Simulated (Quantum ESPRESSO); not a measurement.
# LaP (invented, zincblende type): band edges, effective masses and transport, part 4 of 6

Wanted: the gap, valleys, effective masses and constant-relaxation-time transport of LaP (invented, zincblende type).

Quantum ESPRESSO 7.5; DFT PBE, scalar-relativistic, plane waves, SSSP efficiency pseudopotentials.

So far, gap on the ground-state mesh (eV): step 2 (a first look on a coarse mesh) 1.42; step 3 (relaxation) 1.55. The relaxed cell has a = 6.628 Å (conventional setting).

## Step 5: Band mesh and path

A mesh of 18×18×18 points at fixed density shows where the extrema lie and feeds the interpolation.

nscf.in

```
&control
  verbosity = 'high'
   calculation = 'nscf'
   prefix = 'x'
   outdir = './tmp'
   pseudo_dir = './pseudo'
/
&system
  nbnd = 16
   ibrav = 0
   nat = 2
   ntyp = 2
   ecutwfc = 45.0
   ecutrho = 360.0
   occupations = 'fixed'
/
&electrons
  diago_full_acc = .true.
  diago_thr_init = 1.0d-9
   conv_thr = 1.0d-12
   mixing_beta = 0.7
   electron_maxstep = 100
/
ATOMIC_SPECIES
 La    138.9055  La.upf
 P      30.9738  P.upf
CELL_PARAMETERS angstrom
     0.000000000    3.314204307    3.314204307
     3.314204307    0.000000000    3.314204307
     3.314204307    3.314204307    0.000000000
ATOMIC_POSITIONS crystal
 La     0.000000000   0.000000000   0.000000000
 P      0.250000000   0.250000000   0.250000000
K_POINTS automatic
 18 18 18 0 0 0
```

Launch:

```console
$ OMP_NUM_THREADS=1 mpirun -n 4 pw.x -nk 4 -in nscf.in > nscf.out
```

The program printed:

```text
[banner, memory and clock lines left out]
Program PWSCF v.7.5

     file La.upf: wavefunction(s)  6S 0P 5D 0D 4F 0F renormalized

     Atomic positions and unit cell read from directory:
     ./tmp/x.save/

     Message from routine setup:
     using ibrav=0 with symmetry is DISCOURAGED, use correct ibrav instead

     G-vector sticks info

     bravais-lattice index     =            0
     lattice parameter (alat)  =       8.8571  a.u.
     unit-cell volume          =     491.3200 (a.u.)^3
     number of atoms/cell      =            2
     number of atomic types    =            2
     number of electrons       =        16.00
     number of Kohn-Sham states=           16
     kinetic-energy cutoff     =      45.0000  Ry
     charge density cutoff     =     360.0000  Ry
     Exchange-correlation= PBE
                           (   1   4   3   4   0   0   0)

     celldm(1)=   8.857133  celldm(2)=   0.000000  celldm(3)=   0.000000
     celldm(4)=   0.000000  celldm(5)=   0.000000  celldm(6)=   0.000000

     crystal axes: (cart. coord. in units of alat)
               a(1) = (   0.000000   0.707107   0.707107 )
               a(2) = (   0.707107   0.000000   0.707107 )
               a(3) = (   0.707107   0.707107   0.000000 )

     reciprocal axes: (cart. coord. in units 2 pi/alat)
               b(1) = ( -0.707107  0.707107  0.707107 )
               b(2) = (  0.707107 -0.707107  0.707107 )
               b(3) = (  0.707107  0.707107 -0.707107 )

     PseudoPot. # 1 for La read from file:
     ./pseudo/La.upf
     Pseudo is Projector augmented-wave + core cor, Zval = 11.0
     Shape of augmentation charge: BESSEL
     Using radial grid of 1101 points,  8 beta functions with:
                l(1) =   0
                l(2) =   0
                l(3) =   1
                l(4) =   1
                l(5) =   2
                l(6) =   2
                l(7) =   3
                l(8) =   3
     Q(r) pseudized with 0 coefficients

     PseudoPot. # 2 for P  read from file:
     ./pseudo/P.upf
     Pseudo is Ultrasoft + core correction, Zval =  5.0
     Using radial grid of 1147 points,  6 beta functions with:
                l(1) =   0
                l(2) =   0
                l(3) =   1
                l(4) =   1
                l(5) =   2
                l(6) =   2
     Q(r) pseudized with 0 coefficients

     atomic species   valence    mass     pseudopotential
     La               11.00   138.90550     La( 1.00)
     P                 5.00    30.97380     P ( 1.00)

     24 Sym. Ops. (no inversion) found

   Cartesian axes

     site n.     atom                  positions (alat units)
         1        La     tau(   1) = (   0.0000000   0.0000000   0.0000000  )
         2        P      tau(   2) = (   0.3535534   0.3535534   0.3535534  )

   Crystallographic axes

     site n.     atom                  positions (cryst. coord.)
         1        La     tau(   1) = (  0.0000000  0.0000000  0.0000000  )
         2        P      tau(   2) = (  0.2500000  0.2500000  0.2500000  )

     number of k points=   195
                       cart. coord. in units 2pi/alat
        k(    1) = (   0.0000000   0.0000000   0.0000000), wk =   0.0003429
        k(    2) = (   0.0392837   0.0392837  -0.0392837), wk =   0.0027435
        k(    3) = (   0.0785674   0.0785674  -0.0785674), wk =   0.0027435
        k(    4) = (   0.1178511   0.1178511  -0.1178511), wk =   0.0027435
        k(    5) = (   0.1571348   0.1571348  -0.1571348), wk =   0.0027435
        k(    6) = (   0.1964186   0.1964186  -0.1964186), wk =   0.0027435
        [...]

                       cryst. coord.
        k(    1) = (   0.0000000   0.0000000   0.0000000), wk =   0.0003429
        k(    2) = (  -0.0000000  -0.0000000   0.0555556), wk =   0.0027435
        k(    3) = (  -0.0000000  -0.0000000   0.1111111), wk =   0.0027435
        k(    4) = (   0.0000000   0.0000000   0.1666667), wk =   0.0027435
        k(    5) = (  -0.0000000  -0.0000000   0.2222222), wk =   0.0027435
        k(    6) = (  -0.0000000  -0.0000000   0.2777778), wk =   0.0027435
        [...]

     Dense  grid:    56833 G-vectors     FFT dimensions: (  54,  54,  54)

     Smooth grid:    19987 G-vectors     FFT dimensions: (  40,  40,  40)

     Dynamical RAM for                 wfc:       0.61 MB

     Dynamical RAM for     wfc (w. buffer):       0.61 MB

     Dynamical RAM for           str. fact:       1.73 MB

     Dynamical RAM for           local pot:       0.00 MB

     Dynamical RAM for          nlocal pot:       1.91 MB

     Dynamical RAM for                qrad:       7.31 MB

     Dynamical RAM for          rho,v,vnew:       6.21 MB

     Dynamical RAM for           G-vectors:       3.40 MB

     Dynamical RAM for          h,s,v(r/c):       0.05 MB

     Dynamical RAM for          <psi|beta>:       0.01 MB

     Dynamical RAM for                 psi:       1.22 MB

     Dynamical RAM for                hpsi:       1.22 MB

     Dynamical RAM for                spsi:       1.22 MB

     Dynamical RAM for      wfcinit/wfcrot:       1.23 MB

     Dynamical RAM for           addusdens:     121.19 MB

     The potential is recalculated from file :
     ./tmp/x.save/charge-density

     negative rho (up, down):  8.813E-05 0.000E+00
     Starting wfcs are   36 randomized atomic wfcs
     Checking if some PAW data can be deallocated...
       PAW data deallocated on    2 nodes for type:  1

     Band Structure Calculation
     Davidson diagonalization with overlap

     Computing kpt #:     1  of    49 on this pool

     Computing kpt #:     2  of    49 on this pool

     Computing kpt #:     3  of    49 on this pool

     Computing kpt #:     4  of    49 on this pool

     Computing kpt #:     5  of    49 on this pool

     Computing kpt #:     6  of    49 on this pool

     Computing kpt #:     7  of    49 on this pool

     Computing kpt #:     8  of    49 on this pool

     Computing kpt #:     9  of    49 on this pool

     Computing kpt #:    10  of    49 on this pool

     Computing kpt #:    11  of    49 on this pool
     c_bands:  2 eigenvalues not converged

     Computing kpt #:    12  of    49 on this pool

     Computing kpt #:    13  of    49 on this pool

     Computing kpt #:    14  of    49 on this pool

     Computing kpt #:    15  of    49 on this pool

     Computing kpt #:    16  of    49 on this pool

[...]
c_bands:  1 eigenvalues not converged

[...]
Computing kpt #:    42  of    49 on this pool

     Computing kpt #:    43  of    49 on this pool

     Computing kpt #:    44  of    49 on this pool

     Computing kpt #:    45  of    49 on this pool

     Computing kpt #:    46  of    49 on this pool

     Computing kpt #:    47  of    49 on this pool

     Computing kpt #:    48  of    49 on this pool

     Computing kpt #:    49  of    49 on this pool

     ethr =  1.00E-09,  avg # of iterations = 74.2

     End of band structure calculation

          k = 0.0000 0.0000 0.0000 (  2445 PWs)   bands (ev):

   -26.1760  -9.8301  -9.8301  -9.8301  -2.6973   4.4589   4.4589   4.4589
     7.4555   8.5536   8.5536   8.5536   8.7389   8.7389   8.7389   8.7502

          k = 0.0393 0.0393-0.0393 (  2517 PWs)   bands (ev):

   -26.1755  -9.8399  -9.8312  -9.8312  -2.6784   4.4336   4.4727   4.4727
     7.5173   8.5277   8.5277   8.5505   8.6967   8.6967   8.7390   8.8031

          k = 0.0786 0.0786-0.0786 (  2532 PWs)   bands (ev):

   -26.1742  -9.8680  -9.8344  -9.8344  -2.6246   4.3734   4.5121   4.5121
     7.6755   8.4608   8.4608   8.5422   8.6749   8.6749   8.7395   8.8563

          k = 0.1179 0.1179-0.1179 (  2535 PWs)   bands (ev):

   -26.1723  -9.9103  -9.8393  -9.8393  -2.5443   4.3132   4.5709   4.5709
     7.8658   8.3859   8.3859   8.5310   8.6685   8.6685   8.7404   8.9042

     [... levels at further points cut ...]
          k =-0.7071 0.3143-0.0000 (  2500 PWs)   bands (ev):

   -26.1563 -10.1047  -9.9669  -9.9230  -1.9383   4.4589   4.8199   5.6828
     7.2082   8.2399   8.4482   8.5417   8.6191   8.7160   8.8131   8.8839

     highest occupied, lowest unoccupied level (ev):     5.6828    7.2063

     XML data file, pseudopotentials, collected wavefunctions
```

It took 32 s on 4 MPI ranks of AMD EPYC 9R14 (Zen 4), shared host; peak memory 0.2 GiB.

This step gave:

```
gap on the band mesh : 1.523 eV
```

## Step 6: Bands along a path

The levels are followed along a path through the zone.

A path through the symmetry points, for the eye.

bands.in, as its differences from nscf.in of step 5:

```diff
@@ -2,3 +2,3 @@
   verbosity = 'high'
-   calculation = 'nscf'
+   calculation = 'bands'
    prefix = 'x'
@@ -33,3 +33,12 @@
  P      0.250000000   0.250000000   0.250000000
-K_POINTS automatic
- 18 18 18 0 0 0
+K_POINTS crystal
+ 50
+   0.000000000  0.000000000  0.000000000 1
+  -0.062500000 -0.062500000  0.000000000 1
+  -0.125000000 -0.125000000  0.000000000 1
+  -0.187500000 -0.187500000  0.000000000 1
+  -0.250000000 -0.250000000  0.000000000 1
+  -0.312500000 -0.312500000  0.000000000 1
+  -0.375000000 -0.375000000  0.000000000 1
+  -0.437500000 -0.437500000  0.000000000 1
+      [... 42 more points cut here ...]
```

Launch:

```console
$ OMP_NUM_THREADS=1 mpirun -n 4 pw.x -nk 4 -in bands.in > bands.out
```

The program printed:

```text
[banner, memory and clock lines left out]
Program PWSCF v.7.5

     file La.upf: wavefunction(s)  6S 0P 5D 0D 4F 0F renormalized

     Atomic positions and unit cell read from directory:
     ./tmp/x.save/

     Message from routine setup:
     using ibrav=0 with symmetry is DISCOURAGED, use correct ibrav instead

     G-vector sticks info

     bravais-lattice index     =            0
     lattice parameter (alat)  =       8.8571  a.u.
     unit-cell volume          =     491.3200 (a.u.)^3
     number of atoms/cell      =            2
     number of atomic types    =            2
     number of electrons       =        16.00
     number of Kohn-Sham states=           16
     kinetic-energy cutoff     =      45.0000  Ry
     charge density cutoff     =     360.0000  Ry
     Exchange-correlation= PBE
                           (   1   4   3   4   0   0   0)

     celldm(1)=   8.857133  celldm(2)=   0.000000  celldm(3)=   0.000000
     celldm(4)=   0.000000  celldm(5)=   0.000000  celldm(6)=   0.000000

     crystal axes: (cart. coord. in units of alat)
               a(1) = (   0.000000   0.707107   0.707107 )
               a(2) = (   0.707107   0.000000   0.707107 )
               a(3) = (   0.707107   0.707107   0.000000 )

     reciprocal axes: (cart. coord. in units 2 pi/alat)
               b(1) = ( -0.707107  0.707107  0.707107 )
               b(2) = (  0.707107 -0.707107  0.707107 )
               b(3) = (  0.707107  0.707107 -0.707107 )

     PseudoPot. # 1 for La read from file:
     ./pseudo/La.upf
     Pseudo is Projector augmented-wave + core cor, Zval = 11.0
     Shape of augmentation charge: BESSEL
     Using radial grid of 1101 points,  8 beta functions with:
                l(1) =   0
                l(2) =   0
                l(3) =   1
                l(4) =   1
                l(5) =   2
                l(6) =   2
                l(7) =   3
                l(8) =   3
     Q(r) pseudized with 0 coefficients

     PseudoPot. # 2 for P  read from file:
     ./pseudo/P.upf
     Pseudo is Ultrasoft + core correction, Zval =  5.0
     Using radial grid of 1147 points,  6 beta functions with:
                l(1) =   0
                l(2) =   0
                l(3) =   1
                l(4) =   1
                l(5) =   2
                l(6) =   2
     Q(r) pseudized with 0 coefficients

     atomic species   valence    mass     pseudopotential
     La               11.00   138.90550     La( 1.00)
     P                 5.00    30.97380     P ( 1.00)

     24 Sym. Ops. (no inversion) found

   Cartesian axes

     site n.     atom                  positions (alat units)
         1        La     tau(   1) = (   0.0000000   0.0000000   0.0000000  )
         2        P      tau(   2) = (   0.3535534   0.3535534   0.3535534  )

   Crystallographic axes

     site n.     atom                  positions (cryst. coord.)
         1        La     tau(   1) = (  0.0000000  0.0000000  0.0000000  )
         2        P      tau(   2) = (  0.2500000  0.2500000  0.2500000  )

     number of k points=    50
                       cart. coord. in units 2pi/alat
        k(    1) = (   0.0000000   0.0000000   0.0000000), wk =   0.0400000
        k(    2) = (   0.0000000   0.0000000  -0.0883883), wk =   0.0400000
        k(    3) = (   0.0000000   0.0000000  -0.1767767), wk =   0.0400000
        k(    4) = (   0.0000000   0.0000000  -0.2651650), wk =   0.0400000
        k(    5) = (   0.0000000   0.0000000  -0.3535534), wk =   0.0400000
        k(    6) = (  -0.0000000  -0.0000000  -0.4419417), wk =   0.0400000
        [...]

                       cryst. coord.
        k(    1) = (   0.0000000   0.0000000   0.0000000), wk =   0.0400000
        k(    2) = (  -0.0625000  -0.0625000   0.0000000), wk =   0.0400000
        k(    3) = (  -0.1250000  -0.1250000   0.0000000), wk =   0.0400000
        k(    4) = (  -0.1875000  -0.1875000   0.0000000), wk =   0.0400000
        k(    5) = (  -0.2500000  -0.2500000   0.0000000), wk =   0.0400000
        k(    6) = (  -0.3125000  -0.3125000  -0.0000000), wk =   0.0400000
        [...]

     Dense  grid:    56833 G-vectors     FFT dimensions: (  54,  54,  54)

     Smooth grid:    19987 G-vectors     FFT dimensions: (  40,  40,  40)

     Dynamical RAM for                 wfc:       0.61 MB

     Dynamical RAM for     wfc (w. buffer):       0.61 MB

     Dynamical RAM for           str. fact:       1.73 MB

     Dynamical RAM for           local pot:       0.00 MB

     Dynamical RAM for          nlocal pot:       1.91 MB

     Dynamical RAM for                qrad:       7.31 MB

     Dynamical RAM for          rho,v,vnew:       6.21 MB

     Dynamical RAM for           G-vectors:       3.40 MB

     Dynamical RAM for          h,s,v(r/c):       0.05 MB

     Dynamical RAM for          <psi|beta>:       0.01 MB

     Dynamical RAM for                 psi:       1.22 MB

     Dynamical RAM for                hpsi:       1.22 MB

     Dynamical RAM for                spsi:       1.22 MB

     Dynamical RAM for      wfcinit/wfcrot:       1.23 MB

     Dynamical RAM for           addusdens:     121.19 MB

     The potential is recalculated from file :
     ./tmp/x.save/charge-density

     negative rho (up, down):  8.813E-05 0.000E+00
     Starting wfcs are   36 randomized atomic wfcs
     Checking if some PAW data can be deallocated...
       PAW data deallocated on    2 nodes for type:  1

     Band Structure Calculation
     Davidson diagonalization with overlap

     Computing kpt #:     1  of    13 on this pool

     Computing kpt #:     2  of    13 on this pool

     Computing kpt #:     3  of    13 on this pool

     Computing kpt #:     4  of    13 on this pool

     Computing kpt #:     5  of    13 on this pool

     Computing kpt #:     6  of    13 on this pool

     Computing kpt #:     7  of    13 on this pool

     Computing kpt #:     8  of    13 on this pool

     Computing kpt #:     9  of    13 on this pool

     Computing kpt #:    10  of    13 on this pool

     Computing kpt #:    11  of    13 on this pool

     Computing kpt #:    12  of    13 on this pool

     Computing kpt #:    13  of    13 on this pool

     ethr =  1.00E-09,  avg # of iterations = 72.1

     End of band structure calculation

          k = 0.0000 0.0000 0.0000 (  2445 PWs)   bands (ev):

   -26.1760  -9.8301  -9.8301  -9.8301  -2.6973   4.4589   4.4589   4.4589
     7.4555   8.5536   8.5536   8.5536   8.7389   8.7389   8.7389   8.7502

          k = 0.0000 0.0000-0.0884 (  2525 PWs)   bands (ev):

   -26.1752  -9.8433  -9.8336  -9.8336  -2.6655   4.3970   4.4927   4.4927
     7.5577   8.4522   8.5598   8.5598   8.6546   8.7404   8.7404   8.7501

          k = 0.0000 0.0000-0.1768 (  2541 PWs)   bands (ev):

   -26.1731  -9.8805  -9.8436  -9.8436  -2.5762   4.2490   4.5921   4.5921
     7.7941   8.2000   8.5761   8.5761   8.5906   8.7453   8.7453   8.7490

          k = 0.0000 0.0000-0.2652 (  2517 PWs)   bands (ev):

   -26.1699  -9.9346  -9.8585  -9.8585  -2.4461   4.0839   4.7515   4.7515
     7.8146   8.1115   8.5465   8.5957   8.5957   8.7474   8.7540   8.7540

     [... levels at further points cut ...]
          k = 0.0000 0.0000-0.7071 (  2498 PWs)   bands (ev):

   -26.1563 -10.1472  -9.9213  -9.9213  -1.9489   3.7922   5.6758   5.6758
     7.3073   8.2850   8.4774   8.5717   8.5717   8.7565   8.7987   8.7987

     XML data file, pseudopotentials, collected wavefunctions
```

It took 10 s on 4 MPI ranks; peak memory 0.2 GiB.

The electronic bands at the labelled points (eV, zero at the Fermi or highest occupied level of the dense run; v1 is the highest filled band, c1 the lowest empty one):

| point | v3 | v2 | v1 | c1 | c2 | c3 | c4 |
| --- | --- | --- | --- | --- | --- | --- | --- |
| Γ | -1.22 | -1.22 | -1.22 | 1.77 | 2.87 | 2.87 | 2.87 |
| halfway | -1.73 | -0.72 | -0.72 | 1.85 | 2.59 | 2.83 | 2.93 |
| X | -1.89 | -0.01 | -0.01 | 1.62 | 2.60 | 2.79 | 2.89 |
| halfway | -1.78 | -0.10 | -0.08 | 1.58 | 2.61 | 2.77 | 2.89 |
| U | -1.49 | -0.36 | -0.27 | 1.53 | 2.69 | 2.71 | 2.88 |
| jump to K | -1.49 | -0.36 | -0.27 | 1.53 | 2.69 | 2.71 | 2.88 |
| halfway | -1.40 | -0.93 | -0.90 | 2.41 | 2.46 | 2.69 | 2.88 |
| Γ | -1.22 | -1.22 | -1.22 | 1.77 | 2.87 | 2.87 | 2.87 |
| halfway | -1.40 | -1.01 | -1.01 | 2.40 | 2.63 | 2.63 | 2.83 |
| L | -1.09 | -0.83 | -0.83 | 2.48 | 2.69 | 2.71 | 2.71 |
| halfway | -1.05 | -0.98 | -0.47 | 1.98 | 2.61 | 2.75 | 2.83 |
| W | -1.13 | -0.96 | 0.00 | 1.52 | 2.56 | 2.77 | 2.86 |
| halfway | -1.66 | -0.33 | 0.00 | 1.57 | 2.58 | 2.77 | 2.87 |
| X | -1.89 | -0.01 | -0.01 | 1.62 | 2.60 | 2.79 | 2.89 |

The electronic bands as a text plot (rows in eV, shown from -1.9 to 3.1 only):

```
    3.0 |++++++++++++++++++++++++++++++++++++++++++++++++++++++++
    2.7 | +   ++++++++++++++++++++++++  +++++++++++++++++++++++++
    2.5 |  ++ ++   ++++++  +++  +++++       ++++++++ ++++++++++++
    2.3 |    +                +++++        ++       +
    2.1 |  +++              ++     ++    ++          +
    1.9 | +   ++                     +  +             +
    1.7 |+      ++   ++    +          ++               ++       +
    1.5 |         +++  ++++                              +++++++
    1.3 |
    1.1 |
    0.9 |
    0.7 |
    0.5 |
    0.3 |
    0.1 |            **                                  ********
   -0.1 |          **  ***                              *     **
   -0.3 |         *      ***                           *     *
   -0.6 |       **          **                       **
   -0.8 |     **           *  **                *****      **
   -1.0 |    *              *******         ****    *******
   -1.2 |****              *  **   *********   ******   ****
   -1.4 | ***                   ******   ******             *
   -1.6 |    *           **                                  *
   -1.8 |     ***********                                     ***
         Γ           X  U|K            Γ         L        W     X
```

The path shows a direct gap of 1.52 eV (valence top at W, conduction bottom at W).

(Part 4 of 6 ends here.)

[Launcher and loader lines and one remark on files are left out of these logs.]

[Logs are printed without paths, hosts, clocks, repeated set-up lines and the standing remarks that a program may print on its own settings, such as how far it seeks lower states.]

[Hosts, paths, dates, database ids (printed as entryN), source tags and the programs' standing remarks are cut or masked in the printed files.]
